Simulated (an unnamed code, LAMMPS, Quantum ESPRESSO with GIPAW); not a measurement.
# NMR parameters of a model of hydrous aluminosilicate glass, Si3Al4Li2H2O14, part 2 of 3

LAMMPS, the unnamed code and Quantum ESPRESSO with GIPAW; PBE.

So far. Step 1 (Making the glass): After the quench: 2 Li replaced by H on a nearby anion, under-bonded ones first and one H each.

### 3. Field gradients

Nuclei with spin above ½ feel the field gradient, which sets the width and offset of their lines. It is a ground-state property, so one SCF run gives it.

This step: DFT, PBE, plane waves, PAW, scalar-relativistic, field gradients; PAW set soft_1, on the relaxed atoms.

The input, input.yaml:

```yaml
crystal:
  lattice:
    - [6.91794819, 0.11095841, -0.32361896]
    - [0.11095841, 6.55736115, 0.21420107]
    - [-0.32361896, 0.21420107, 6.82524407]
  atoms:
    - { symbol: Si, position: [0.44927777, 0.80811097, 0.02748484] }
    - { symbol: Si, position: [0.21103671, 0.68692095, 0.35922677] }
[... 17 atom lines left out ...]
    - { symbol: O, position: [0.11540851, 0.31122179, 0.09795451] }
    - { symbol: O, position: [0.47130432, 0.2050132, 0.3393477] }
    - { symbol: O, position: [0.00606499, 0.66138421, 0.22538865] }
    - { symbol: O, position: [0.24767821, 0.51344494, 0.53463875] }
    - { symbol: O, position: [0.93045749, 0.60377003, 0.84563664] }
    - { symbol: O, position: [0.64467738, 0.92422937, 0.092522] }
  symmetry: { detect: false }
kpoints:
  mp_grid: { grid: [2, 2, 2] }
scf:
  occupations: { method: fixed }
hamiltonian:
  xc: pbe
  pseudopotentials: { kind: paw, frozen_core: stored, paw: { folder: soft_1 } }
output:
  forces: true
  stress: true
  efg:
    quadrupole_moments_barn: { Al: 0.1466, Li: -0.0401, H: 0.00285783, O: -0.02558 }
  write_density: true
  write_potential: true
  elf: true
  volumetric_format: npy
```

Launch:

```sh
$ dft run input.yaml --threads 4 --pin off --max-ram 14336MiB --backend cpu --events-out ev --progress --plain --runs-dir out
```

The program printed:

```text
[... set-up, SCF cycles and energies left out ...]
--- PAW observables at the nuclei: V_zz in 10²¹ V/m², potentials from the cell's mean, atoms counted from 1 ---
  atom   1  Si V_zz =    +4.063361   η = 0.2845   by run symmetry: not_imposed
            electrostatic potential = -1354.593174 V   contact ρ = none
  atom   2  Si V_zz =    +4.987471   η = 0.5541   by run symmetry: not_imposed
            electrostatic potential = -1353.806878 V   contact ρ = none
  atom   3  Si V_zz =    +2.575163   η = 0.9859   by run symmetry: not_imposed
            electrostatic potential = -1353.836966 V   contact ρ = none
  atom   4  Al V_zz =    +1.137336   η = 0.7561   by run symmetry: not_imposed   C_q = +4.0316 MHz
            electrostatic potential = -1226.139742 V   contact ρ = none
  atom   5  Al V_zz =    +3.433936   η = 0.3588   by run symmetry: not_imposed   C_q = +12.1725 MHz
            electrostatic potential = -1225.530382 V   contact ρ = none
  atom   6  Al V_zz =    -3.634334   η = 0.8436   by run symmetry: not_imposed   C_q = -12.8829 MHz
            electrostatic potential = -1225.128938 V   contact ρ = none
  atom   7  Al V_zz =    +2.559561   η = 0.3589   by run symmetry: not_imposed   C_q = +9.0731 MHz
            electrostatic potential = -1225.228771 V   contact ρ = none
  atom   8  Li V_zz =    -0.205100   η = 0.4106   by run symmetry: not_imposed   C_q = +0.1989 MHz
            electrostatic potential = -166.740116 V   contact ρ = none
  atom   9  Li V_zz =    +0.246274   η = 0.3336   by run symmetry: not_imposed   C_q = -0.2388 MHz
            electrostatic potential = -166.306234 V   contact ρ = none
  atom  10  H  V_zz =    +2.714190   η = 0.0693   by run symmetry: not_imposed   C_q = +0.1876 MHz
            electrostatic potential = -36.106071 V   contact ρ = none
  atom  11  H  V_zz =    +3.914655   η = 0.0600   by run symmetry: not_imposed   C_q = +0.2705 MHz
            electrostatic potential = -36.772436 V   contact ρ = none
  atom  12  O  V_zz =    -8.662661   η = 0.5749   by run symmetry: not_imposed   C_q = +5.3580 MHz
            electrostatic potential = -617.272846 V   contact ρ = none
  atom  13  O  V_zz =    -3.581844   η = 0.6000   by run symmetry: not_imposed   C_q = +2.2154 MHz
            electrostatic potential = -619.189897 V   contact ρ = none
  atom  14  O  V_zz =    -4.782934   η = 0.5955   by run symmetry: not_imposed   C_q = +2.9583 MHz
            electrostatic potential = -619.700046 V   contact ρ = none
  atom  15  O  V_zz =   +12.457628   η = 0.4539   by run symmetry: not_imposed   C_q = -7.7053 MHz
            electrostatic potential = -618.928997 V   contact ρ = none
  atom  16  O  V_zz =    +4.976301   η = 0.8818   by run symmetry: not_imposed   C_q = -3.0779 MHz
            electrostatic potential = -619.041311 V   contact ρ = none
  atom  17  O  V_zz =    +6.688937   η = 0.7090   by run symmetry: not_imposed   C_q = -4.1373 MHz
            electrostatic potential = -619.007840 V   contact ρ = none
  atom  18  O  V_zz =    -7.757776   η = 0.2526   by run symmetry: not_imposed   C_q = +4.7984 MHz
            electrostatic potential = -617.274306 V   contact ρ = none
  atom  19  O  V_zz =    +6.439100   η = 0.4061   by run symmetry: not_imposed   C_q = -3.9827 MHz
            electrostatic potential = -618.585684 V   contact ρ = none
  atom  20  O  V_zz =    +7.402795   η = 0.4069   by run symmetry: not_imposed   C_q = -4.5788 MHz
            electrostatic potential = -618.663718 V   contact ρ = none
  atom  21  O  V_zz =    +3.742267   η = 0.7766   by run symmetry: not_imposed   C_q = -2.3147 MHz
            electrostatic potential = -619.554160 V   contact ρ = none
  atom  22  O  V_zz =    +9.072220   η = 0.4059   by run symmetry: not_imposed   C_q = -5.6114 MHz
            electrostatic potential = -618.175937 V   contact ρ = none
  atom  23  O  V_zz =    +6.154473   η = 0.6635   by run symmetry: not_imposed   C_q = -3.8067 MHz
            electrostatic potential = -619.083877 V   contact ρ = none
  atom  24  O  V_zz =   +11.538333   η = 0.5392   by run symmetry: not_imposed   C_q = -7.1367 MHz
            electrostatic potential = -618.405101 V   contact ρ = none
  atom  25  O  V_zz =    +6.377783   η = 0.7439   by run symmetry: not_imposed   C_q = -3.9448 MHz
            electrostatic potential = -619.244573 V   contact ρ = none
--- Band table (eV; the first three rows and the last of 8) ---
[...]
```

Wall time 5.8 s (4 threads of Arm Neoverse V1, shared host); peak memory 0.88 GiB.

The largest coupling is 12.9 MHz, on Al6 (Al[4]).

### 4. Ground state in pw.x

The magnetic response is built on the occupied wave functions of its own program, converged tightly since errors pass straight into the currents.

A patched development version of Quantum ESPRESSO. The PAW files were made with ld1.x from the pslibrary 1.0.0 recipes, with GIPAW reconstruction switched on.

The input, scf.in:

```
&control
  calculation = 'scf'
  prefix = 'x'
  outdir = './tmp/'
  pseudo_dir = './'
/
&system
  ibrav = 0
  nat = 25
  ntyp = 5
  ecutwfc = 50
  ecutrho = 330
  nbnd = 58
  nosym = .true.
/
&electrons
  conv_thr = 1.0d-09
  mixing_beta = 0.7
  electron_maxstep = 100
/
ATOMIC_SPECIES
  Si 28.085 Si.pbe-n-kjpaw_psl.1.0.0-gipaw.UPF
  Al 26.982 Al.pbe-n-kjpaw_psl.1.0.0-gipaw.UPF
  Li 6.940 Li.pbe-sl-kjpaw_psl.1.0.0-gipaw.UPF
  H 1.008 H.pbe-kjpaw_psl.1.0.0-gipaw.UPF
  O 15.999 O.pbe-n-kjpaw_psl.1.0.0-gipaw.UPF
CELL_PARAMETERS angstrom
  6.91794819 0.11095841 -0.32361896
  0.11095841 6.55736115 0.21420107
  -0.32361896 0.21420107 6.82524407
ATOMIC_POSITIONS crystal
  Si 0.44927777 0.80811097 0.02748484
  Si 0.21103671 0.68692095 0.35922677
  Si 0.95229542 0.49371794 0.06557005
  Al 0.46931086 0.48726721 0.68802055
  Al 0.25891666 0.11470345 0.22866115
  Al 0.59256467 0.42873381 0.31776631
  Al 0.68402144 0.15398734 0.96094049
  Li 0.15066592 0.18017444 0.84101893
  Li 0.46812457 0.04027291 0.58288848
  H 0.84560916 0.56130966 0.72858576
  H 0.90455097 -0.04784067 0.82920190
  O 0.40723963 0.63456113 0.21631143
  O 0.47473276 0.24010529 0.80652484
  O 0.66985849 0.51104757 0.54593350
  O 0.87665189 0.09992542 0.81591358
  O 0.25953974 0.95960383 0.02375648
  O 0.46456652 0.70042858 0.82720055
  O 0.74351786 0.38096428 0.11570784
  O 0.22453508 0.92247332 0.42015130
  O 0.11540851 0.31122179 0.09795451
  O 0.47130432 0.20501320 0.33934770
  O 0.00606499 0.66138421 0.22538865
  O 0.24767821 0.51344494 0.53463875
  O 0.93045749 0.60377003 0.84563664
  O 0.64467738 0.92422937 0.09252200
K_POINTS automatic
  2 2 2 1 1 1
```

Launch:

```sh
$ mpirun -np 4 pw.x -nk 2 -in scf.in > scf.out
```

The program printed:

```text
bravais-lattice index     =            0
     lattice parameter (alat)  =      13.0890  a.u.
     unit-cell volume          =    2081.9508 (a.u.)^3
     number of atoms/cell      =           25
     number of atomic types    =            5
     number of electrons       =       116.00
     number of Kohn-Sham states=           58
     kinetic-energy cutoff     =      50.0000  Ry
     charge density cutoff     =     330.0000  Ry
     scf convergence threshold =      1.0E-09
     mixing beta               =       0.7000
     number of iterations used =            8  plain     mixing
     Exchange-correlation= SLA-PW-PBX-PBC
                           (   1   4   3   4   0   0   0)
[...]
Si                4.00    28.08500     Si( 1.00)
     Al                3.00    26.98200     Al( 1.00)
     Li                3.00     6.94000     Li( 1.00)
     H                 1.00     1.00800     H ( 1.00)
     O                 6.00    15.99900     O ( 1.00)

     No symmetry found
[...]
number of k points=     4
[...]
Dense  grid:   210735 G-vectors     FFT dimensions: (  75,  72,  75)

     Smooth grid:    99381 G-vectors     FFT dimensions: (  60,  60,  60)

     Check: negative core charge=   -0.000003

     Initial potential from superposition of free atoms

     starting charge     115.9799, renormalised to     116.0000
     Starting wfcs are   96 randomized atomic wfcs

     Self-consistent Calculation

     iteration #  1     ecut=    50.00 Ry     beta= 0.70
     Davidson diagonalization with overlap
     ethr =  1.00E-02,  avg # of iterations =  2.0

     total energy              =    -911.83379020 Ry
     estimated scf accuracy    <       7.12850893 Ry

     iteration #  2     ecut=    50.00 Ry     beta= 0.70
     Davidson diagonalization with overlap
     ethr =  6.15E-03,  avg # of iterations =  6.8

     total energy              =    -916.01145925 Ry
     estimated scf accuracy    <       2.43660849 Ry

     iteration #  3     ecut=    50.00 Ry     beta= 0.70
     Davidson diagonalization with overlap
     ethr =  2.10E-03,  avg # of iterations =  2.5

     total energy              =    -915.88483154 Ry
     estimated scf accuracy    <       0.73326591 Ry

     iteration #  4     ecut=    50.00 Ry     beta= 0.70
     Davidson diagonalization with overlap
     ethr =  6.32E-04,  avg # of iterations =  6.5

     total energy              =    -916.33781971 Ry
     estimated scf accuracy    <       0.17281518 Ry

     iteration #  5     ecut=    50.00 Ry     beta= 0.70
     Davidson diagonalization with overlap
     ethr =  1.49E-04,  avg # of iterations =  5.0

     total energy              =    -916.39896772 Ry
     estimated scf accuracy    <       0.00596324 Ry

     iteration #  6     ecut=    50.00 Ry     beta= 0.70
     Davidson diagonalization with overlap
     ethr =  5.14E-06,  avg # of iterations = 18.2

     total energy              =    -916.42544286 Ry
     estimated scf accuracy    <       0.07183221 Ry

[...]
total energy              =    -916.42987822 Ry
[...]
iteration # 25     ecut=    50.00 Ry     beta= 0.70
     Davidson diagonalization with overlap
     ethr =  2.17E-11,  avg # of iterations =  4.8

     total energy              =    -916.42987822 Ry
     estimated scf accuracy    <          5.0E-09 Ry

     iteration # 26     ecut=    50.00 Ry     beta= 0.70
     Davidson diagonalization with overlap
     ethr =  4.33E-12,  avg # of iterations =  9.5

     total energy              =    -916.42987822 Ry
     estimated scf accuracy    <          1.1E-09 Ry

     iteration # 27     ecut=    50.00 Ry     beta= 0.70
     Davidson diagonalization with overlap
     ethr =  9.65E-13,  avg # of iterations =  7.8

     End of self-consistent calculation
     [one-electron energies left out]

!    total energy              =    -916.42987822 Ry
     total all-electron energy =     -5824.895010 Ry
     estimated scf accuracy    <          5.6E-11 Ry

     The total energy is the sum of the following terms:
     one-electron contribution =    -314.07725267 Ry
     hartree contribution      =     216.81809755 Ry
     xc contribution           =    -144.45293821 Ry
     ewald contribution        =    -295.34868138 Ry
     one-center paw contrib.   =    -379.36910351 Ry

     convergence has been achieved in  27 iterations
[...]
JOB DONE.
```

### 5. GIPAW: job nmr

Linear response to a magnetic field of long wavelength gives the induced current, and from it the shielding tensor of every atom at once.

The input, nmr.in:

```
&inputgipaw
  job = 'nmr'
  prefix = 'x'
  tmp_dir = './tmp/'
  restart_mode = 'from_scratch'
  verbosity = 'low'
  q_gipaw = 0.01
  spline_ps = .true.
  conv_threshold = 1.0d-12
  use_nmr_macroscopic_shape = .false.
  pawproj(1) = .true.
  pawproj(2) = .true.
  pawproj(3) = .true.
  pawproj(4) = .true.
  pawproj(5) = .true.
/
```

Launch:

```sh
$ mpirun -np 4 gipaw.x -in nmr.in > nmr.out
```

The program printed:

```text
[banner, memory and clock lines left out]
[a note of our patched build left out]

     Parallelizing q-star over 1 images

     IMPORTANT: XC functional enforced from input :
     Exchange-correlation= PBE
                           (   1   4   3   4   0   0   0)
     Any further DFT definition will be discarded
     Please, verify this is what you really want

     Check: negative core charge=   -0.000003
[...]
projs nearly linearly dependent: l=0  n1,n2= 1, 2  s=  0.99968852
[...]
alpha_pv=     86.5819 eV

     spline_ps is .false., expect some extrapolation errors

     q-space interpolation up to    60.00 Rydberg

     GIPAW job: nmr
     NMR macroscopic correction: no
[...]
Computing the magnetic susceptibility     isolve=0    ethr=  0.1000E-11
     Starting from scratch
     k-point #    1 of     4      pool #  1
[...]
End of magnetic susceptibility calculation

     f-sum rule (1st term):
          -107.0530         -0.0014         -0.0213
            -0.0016       -107.0555         -0.0011
            -0.0216         -0.0004       -107.0797

     f-sum rule (2nd term):
            -2.3434          0.0024          0.0183
             0.0025         -2.3056          0.0036
             0.0182          0.0032         -2.3097

     f-sum rule (should be  -109.4147):
          -109.3964          0.0010         -0.0030
             0.0009       -109.3611          0.0025
            -0.0034          0.0028       -109.3895

[... susceptibilities left out ...]
     Contributions to the NMR chemical shifts: -------------------------------

     Macroscopic shape contribution in ppm:                    0.00
             0.0000          0.0000          0.0000
             0.0000          0.0000          0.0000
             0.0000          0.0000          0.0000

     Core contribution in ppm:

     Atom  1  Si  pos: (  0.460391  0.773102  0.031083)  core sigma:         837.79
     Atom  2  Si  pos: (  0.204999  0.664811  0.365363)  core sigma:         837.79
     Atom  3  Si  pos: (  0.955979  0.484696  0.035387)  core sigma:         837.79
     Atom  4  Al  pos: (  0.444398  0.490101  0.671114)  core sigma:         766.76
     Atom  5  Al  pos: (  0.249755  0.119811  0.216772)  core sigma:         766.76
     Atom  6  Al  pos: (  0.583863  0.425210  0.298698)  core sigma:         766.76
     Atom  7  Al  pos: (  0.640756  0.186458  0.919709)  core sigma:         766.76
     Atom  8  Li  pos: (  0.114074  0.198997  0.827269)  core sigma:           0.00
     Atom  9  Li  pos: (  0.440964  0.063652  0.553749)  core sigma:           0.00
     Atom 10  H   pos: (  0.819528  0.567481  0.695795)  core sigma:           0.00
     Atom 11  H   pos: (  0.863938 -0.005158  0.773349)  core sigma:           0.00
     Atom 12  O   pos: (  0.406801  0.613965  0.213749)  core sigma:         271.07
     Atom 13  O   pos: (  0.440317  0.259859  0.779990)  core sigma:         271.07
     Atom 14  O   pos: (  0.651720  0.511433  0.522467)  core sigma:         271.07
     Atom 15  O   pos: (  0.839061  0.133877  0.766128)  core sigma:         271.07
     Atom 16  O   pos: (  0.273485  0.913368  0.040959)  core sigma:         271.07
[...]
Atom 25  O   pos: (  0.654373  0.888175  0.089632)  core sigma:         271.07

     Bare contribution in ppm:

     Atom  1  Si  pos: (  0.460391  0.773102  0.031083)  bare sigma:         -27.31
[...]
Atom  2  Si  pos: (  0.204999  0.664811  0.365363)  bare sigma:         -26.45
[...]
Atom  3  Si  pos: (  0.955979  0.484696  0.035387)  bare sigma:         -27.08
[...]
Atom  4  Al  pos: (  0.444398  0.490101  0.671114)  bare sigma:         -17.73
[...]
Atom  5  Al  pos: (  0.249755  0.119811  0.216772)  bare sigma:         -17.65
[...]
Atom  1  Si  pos: (  0.460391  0.773102  0.031083)  Total sigma:         402.80
[...]
Si      1    anisotropy:    -78.69    eta:    0.5855
[...]
Atom  2  Si  pos: (  0.204999  0.664811  0.365363)  Total sigma:         405.02
[...]
Si      2    anisotropy:   -108.26    eta:    0.5683
[...]
Atom  3  Si  pos: (  0.955979  0.484696  0.035387)  Total sigma:         410.34
[...]
Si      3    anisotropy:    -52.26    eta:    0.7654
[...]
Atom  4  Al  pos: (  0.444398  0.490101  0.671114)  Total sigma:         479.31
[...]
Al      4    anisotropy:    -25.06    eta:    0.7519
[...]
Atom  5  Al  pos: (  0.249755  0.119811  0.216772)  Total sigma:         486.38
[...]
Al      5    anisotropy:     36.58    eta:    0.5187
[...]
Atom  6  Al  pos: (  0.583863  0.425210  0.298698)  Total sigma:         486.22
[...]
Al      6    anisotropy:     85.77    eta:    0.7141
[...]
Atom  7  Al  pos: (  0.640756  0.186458  0.919709)  Total sigma:         476.51
[...]
Al      7    anisotropy:    -41.86    eta:    0.2863
[...]
Atom  8  Li  pos: (  0.114074  0.198997  0.827269)  Total sigma:          82.07
[...]
Li      8    anisotropy:      6.47    eta:    0.3336
[...]
Atom  9  Li  pos: (  0.440964  0.063652  0.553749)  Total sigma:          81.92
[...]
Li      9    anisotropy:    -11.10    eta:    0.7253
[...]
Atom 10  H   pos: (  0.819528  0.567481  0.695795)  Total sigma:          13.77
[...]
H      10    anisotropy:     31.84    eta:    0.1128
[...]
Atom 11  H   pos: (  0.863938 -0.005158  0.773349)  Total sigma:          20.70
[...]
H      11    anisotropy:     20.51    eta:    0.2554
[...]
Atom 12  O   pos: (  0.406801  0.613965  0.213749)  Total sigma:         166.28
[...]
O      12    anisotropy:     40.34    eta:    0.9512
[...]
Atom 13  O   pos: (  0.440317  0.259859  0.779990)  Total sigma:         213.60
[...]
O      13    anisotropy:    -30.51    eta:    0.8460
[...]
Atom 14  O   pos: (  0.651720  0.511433  0.522467)  Total sigma:         207.13
[...]
O      14    anisotropy:     53.46    eta:    0.9648
[...]
Atom 15  O   pos: (  0.839061  0.133877  0.766128)  Total sigma:         256.17
[...]
O      15    anisotropy:     25.87    eta:    0.7257
[...]
Atom 16  O   pos: (  0.273485  0.913368  0.040959)  Total sigma:         180.16
[...]
O      16    anisotropy:     34.66    eta:    0.6769
[...]
Atom 17  O   pos: (  0.436571  0.696133  0.815075)  Total sigma:         212.34
[...]
O      17    anisotropy:     73.67    eta:    0.2724
[...]
Atom 18  O   pos: (  0.743307  0.376156  0.091060)  Total sigma:         198.34
[...]
O      18    anisotropy:     55.49    eta:    0.4393
[...]
Atom 19  O   pos: (  0.219408  0.889914  0.432052)  Total sigma:         205.01
[...]
O      19    anisotropy:     46.71    eta:    0.7016
[...]
Atom 20  O   pos: (  0.115677  0.299518  0.100756)  Total sigma:         201.80
[...]
O      20    anisotropy:     68.05    eta:    0.3826
[...]
Atom 21  O   pos: (  0.458158  0.212135  0.318711)  Total sigma:         204.70
[...]
O      21    anisotropy:    -46.43    eta:    0.2601
[...]
Atom 22  O   pos: (  0.006122  0.633213  0.242267)  Total sigma:         195.02
[...]
O      22    anisotropy:     61.91    eta:    0.2114
[...]
Atom 23  O   pos: (  0.230621  0.506590  0.531137)  Total sigma:         193.87
[...]
O      23    anisotropy:     35.69    eta:    0.5414
[...]
Atom 24  O   pos: (  0.899484  0.612658  0.808485)  Total sigma:         222.89
[...]
O      24    anisotropy:     56.34    eta:    0.1274
[...]
Atom 25  O   pos: (  0.654373  0.888175  0.089632)  Total sigma:         181.68
[...]
O      25    anisotropy:     27.70    eta:    0.1769
[...]
```

This build of gipaw.x prints that it isn't audited and that its numbers are no references by themselves.

The f-sum rule, a check on cutoff and mesh, is missed by at most 0.054 electrons on its diagonal, or 0.002 an atom.

(Part 2 of 3 ends here.)

[Banner, clock, file and message-heading lines were taken out of the pw.x and gipaw.x logs.]

[Logs are printed without paths, hosts, clocks, repeated set-up lines and the standing remarks that a program may print on its own settings, such as how far it seeks lower states.]

[Hosts, paths, dates, database ids (printed as entryN), source tags and the programs' standing remarks are cut or masked in the printed files.]

[Where a shifted k mesh is named, it is that of the shielding runs; field gradients and relaxations by the unnamed code can have run on the unshifted mesh.]

[This study's Quantum ESPRESSO runs used a patched development version (8.0dev).]
